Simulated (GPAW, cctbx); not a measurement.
## How far are the atoms of CrPbO3 from free atoms?

Question: by how much does bonding change the X-ray structure factors of CrPbO3, and what does a routine refinement make of it?

The structure was built from the perovskite structure type, with a starting volume within about 10 % of a database entry's, and then relaxed; it need not be the stable form. All numbers below are calculated.

### 1. Find the equilibrium geometry

The density hangs on the geometry, so cell and atoms are relaxed first, with the symmetry held. The cutoff is set higher than for the density because stress converges slowly with plane waves.

Settings: GPAW 26.7.0, PBE, 900 eV, 4×4×4 k-points, Fermi–Dirac width 0.05 eV, spin-polarised, BFGS to 0.03 eV/Å.

```text
cell
1.0
     4.041079531    0.000000000    0.000000000
     0.000000000    4.041079531    0.000000000
     0.000000000    0.000000000    4.041079531
Pb Cr O
1 1 3
Direct
0.000000000 0.000000000 0.000000000
0.500000000 0.500000000 0.500000000
0.000000000 0.500000000 0.500000000
0.500000000 0.000000000 0.500000000
0.500000000 0.500000000 0.000000000
```

```console
$ OMP_NUM_THREADS=1 mpirun -n 4 gpaw python run.py > gpaw.log
```

```text
BFGS:    0      -35.722047        1.244469
BFGS:    1      -35.785622        1.142701
BFGS:    2      -36.083369        0.140906
BFGS:    3      -36.087019        0.022272
cell  3.8913 3.8913 3.8913  90.00 90.00 90.00
volume 58.922 A^3, largest force 0.000 eV/A, largest stress 0.30 GPa
```

After 3 steps the volume has changed by -10.7 % and the energy by -0.365 eV; the largest stress left is 0.30 GPa. It took 52 s on 4 cores of Intel(R) Xeon(R) Platinum 8488C (Sapphire Rapids) (shared host), peak memory 1.1 GiB.

Relaxed structure: Pm-3m (no. 221), a = 3.8913 Å, b = 3.8913 Å, c = 3.8913 Å, α = 90.00°, β = 90.00°, γ = 90.00°.

| atom | mult. | x | y | z |
| --- | --- | --- | --- | --- |
| Pb1 | 1 | 0 | 0 | 0 |
| Cr1 | 1 | 1/2 | 1/2 | 1/2 |
| O1 | 3 | 0 | 1/2 | 1/2 |

### 2. The all-electron density

X-rays see the whole electron density, so the PAW density is rebuilt with its core regions. Subtracting spherical free atoms from the same code cancels the cores and leaves the deformation density Δρ, the part due to bonding.

Settings: PBE, 550 eV, 5×5×5 k-points, Fermi–Dirac width 0.05 eV, spin-polarised; primitive cell of 5 atoms.

```console
$ OMP_NUM_THREADS=1 mpirun -n 4 gpaw python run.py > gpaw.log
```

```text
|iter:   1|       0s |  -39.531969 | +0.05 |       |  +2.9834|
|iter:   2|       1s |  -38.048048 | -1.45 | -0.79 |  +2.9342|
|iter:   3|       2s |  -35.591394 | -0.87 | -0.86 |  +2.6298|
...
|iter:  10|       6s |  -35.485548c| -6.14 | -3.79 |  +1.9999|
|iter:  11|       6s |  -35.485549c| -6.97 | -4.34c|  +2.0001|
|iter:  12|       7s |  -35.485548c| -7.70c| -4.87c|  +2.0000|
```

```text
grid (48, 48, 48)  electrons 130.000  moved by bonding 1.386 e
deformation density beyond 0.5 A of the nuclei: max 0.193, min -0.570 e/A^3
atom        x       y       z   Voronoi charge  moment
Pb1    0.0000  0.0000  0.0000      0.454      -0.02
Cr2    0.5000  0.5000  0.5000      0.557       1.98
O 3    0.0000  0.5000  0.5000     -0.337      -0.02
O 4    0.5000  0.0000  0.5000     -0.337      -0.02
O 5    0.5000  0.5000  0.0000     -0.337      -0.02
mean inner potential of superposed free atoms 21.448 V
total magnetic moment 2.000 muB
```

Deformation density in a plane through the shortest contact of the Cr atom at the origin, in 0.01 e/Å³ (clipped at ±99); x from -1.6 to 3.5 Å, y from 2.4 down to -2.4 Å:

```text
 -2  -1   3   9  14  11  13   5  -1  -2  -2  -2  -2   1   7  15
 -3  -1   5  14   .   .  13   6   0  -2  -3  -3  -2   2   9   .
 -3  -1   4  11   .   .  13   6   0  -2  -3  -3  -2   1   8  12
 -1  -1   0   7  13  15   9   2  -1  -1   0  -1  -1   0   4  11
  6   3  -1  -4  -9 -12  -5  -2   1   5   6   6   4   0  -3  -7
 13  11  -1 -12 -31   . -11  -6   9  14   .  11  13   5 -10 -11
  .  17  -1 -56   .   . -98 -13  14   9   .   .  19   8 -29   .
 13  11  -1 -12 -31   . -11  -6   9  14   .  11  13   5 -10 -11
  6   3  -1  -4  -9 -12  -5  -2   1   5   6   6   4   0  -3  -7
 -1  -1   0   7  13  15   9   2  -1  -1   0  -1  -1   0   4  11
 -3  -1   4  11   .   .  13   6   0  -2  -3  -3  -2   1   8  12
 -3  -1   5  14   .   .  13   6   0  -2  -3  -3  -2   2   9   .
 -2  -1   3   9  14  11  13   5  -1  -2  -2  -2  -2   1   7  15
```

Atoms in or within 0.15 Å of the plane: Cr (0.0, 0.0), O (1.9, 0.0), O (0.0, 1.9), O (0.0, -1.9) Å. Dots mark points within about 0.45 Å of a nucleus; large values next to them are atomic features.

O gains most (-0.34 e) and Cr loses most (+0.56 e), as electronegativity suggests. Such charges fall far short of formal ones, since overlapping free atoms already put density on their neighbours. Along the shortest contact from the Cr atom at the map's origin, Cr–O at 1.95 Å, Δρ is +0.04 e/Å³ at the midpoint and highest, +0.19, 1.37 Å from Cr (points within 0.5 Å of a nucleus left out): little sits at the middle, as in a polar contact, whose build-up shifts to the more electronegative atom. At the midpoints of other shortest contacts it is -0.02 (Pb–O, 2.75 Å), -0.01 (O–O, 2.75 Å) and -0.03 (Pb–Cr, 3.37 Å) e/Å³. Point values carry grid noise of about 0.01 e/Å³. The cell's moment is 2.00 μB; the largest inside an atomic sphere is 1.98 μB. The run needed 12 iterations, 18 s.

### 3. Structure factors

The Fourier components of Δρ, added to those of the free atoms, give the static X-ray structure factors; the Mott–Bethe relation turns them into the Fourier components V of the potential that fast electrons feel.

```text
static structure factors of the conventional cell: F in electrons, V (Mott-Bethe) in volts
   h  k  l      d  |F| table  |F| free   |F| DFT   change   |V| free  |V| DFT  change %
   0  1  0  3.8913    47.786    47.835    47.690   -0.145     2.550    2.721      6.7
   0  1  1  2.7516    84.000    83.888    83.307   -0.581     8.311    8.653      4.1
   1  1  1  2.2466    65.957    65.941    66.947    1.006     6.305    5.910     -6.3
   0  2  0  1.9457    95.411    95.251    95.521    0.270    10.233   10.153     -0.8
   0  2  1  1.7402    43.040    43.091    43.235    0.144     1.628    1.594     -2.1
   1  2  1  1.5886    71.245    71.220    71.077   -0.143     5.257    5.285      0.5
   0  2  2  1.3758    80.414    80.409    80.349   -0.060     7.302    7.310      0.1
   1  2  2  1.2971    40.040    39.999    40.095    0.096     1.309    1.296     -1.0
   0  3  0  1.2971    40.040    39.999    40.052    0.052     1.309    1.302     -0.5
   0  3  1  1.2305    63.550    63.537    63.518   -0.019     4.059    4.062      0.1
   1  3  1  1.1733    49.955    49.936    49.918   -0.018     3.433    3.435      0.1
   2  2  2  1.1233    71.264    71.301    71.248   -0.053     5.762    5.767      0.1
   0  3  2  1.0793    37.601    37.530    37.526   -0.004     1.130    1.130      0.0
   1  3  2  1.0400    58.098    58.093    58.087   -0.007     3.358    3.358      0.0
```

The largest X-ray change is +1.01 e on 111, 1.5 % of |F|. For electrons V goes as (Z − F)/g², so a change of F counts against Z − F, which is small at low angle and wherever the atoms' terms cancel: |V| of 010 moves by +6.7 % (2.55 to 2.72 V) against -0.3 % in |F|. The tabulated Hartree–Fock atoms differ from the free DFT atoms by up to 0.16 e, so the choice of reference atom matters too.

### 4. What a spherical-atom refinement makes of it

Routine crystallography fits spherical atoms. To see the bias, intensities are simulated from tabulated atoms plus the DFT change ΔF, so that bonding alone can misfit (2720 reflections of the full sphere, merged to the counts below, to 0.45 Å, 0.5 % proportional noise plus counting noise, assumed isotropic U as listed, Δρ smeared by the mean U) and refined with cctbx over different ranges.

```
                    range  data      R1  GooF  U Pb1 (true 0.0049)  U Cr1 (true 0.0078)  U O1 (true 0.0107)  largest shift (Å)  Δρ max, min (e/Å³)
                 all data    98  0.0021  1.77               0.0049               0.0078              0.0107             0.0000         0.23, -0.63
 low resolution, d > 0.84    22  0.0027  3.09               0.0049               0.0079              0.0107             0.0000         0.20, -0.22
     high order, d < 0.75    70  0.0017  1.19               0.0049               0.0078              0.0106             0.0000         0.25, -0.36
occupancies free, d > 0.7    33  0.0019  2.00               0.0049               0.0075              0.0123             0.0000         0.13, -0.26
```

With all data GooF is 1.77, so the misfit of spherical atoms stands above the noise; the top residual peak lies 0.59 Å from O and 1.35 Å from Cr. No U is off by more than 3 s.u. at low resolution. Symmetry fixes every coordinate, so the shifts are zero by construction. With Pb1 held at 1 and the scale free, the other occupancies refine to Cr1 0.991(0.004) and O1 1.039(0.009), on sites that are all full: they absorb part of the misfit, and only ratios to the fixed site mean anything.

### 5. Answer

Bonding moves 1.39 e in the primitive cell of CrPbO3 and changes the structure factors of the conventional cell in the table above by at most 1.01 e (111, 1.5 %). The shortest bond, Cr–O, has Δρ = +0.04 e/Å³ at its midpoint, low for a shared bond; with the charge transfer this is a polar contact. With all data GooF is 1.77, so the misfit of spherical atoms stands above the noise. Limits: static density, frozen cores, no spin–orbit coupling; a ferromagnetic start is the only order tried, and the real ground state may be antiferromagnetic or insulating; no Hubbard U on Cr.

[Outputs are excerpts: Python notices, other lines and further rows are left out; steps that failed or that the build refused (PBEsol, TPSS) are not shown.]

[Logs are printed without paths, hosts, clocks, repeated set-up lines and the standing remarks that a program may print on its own settings, such as how far it seeks lower states.]
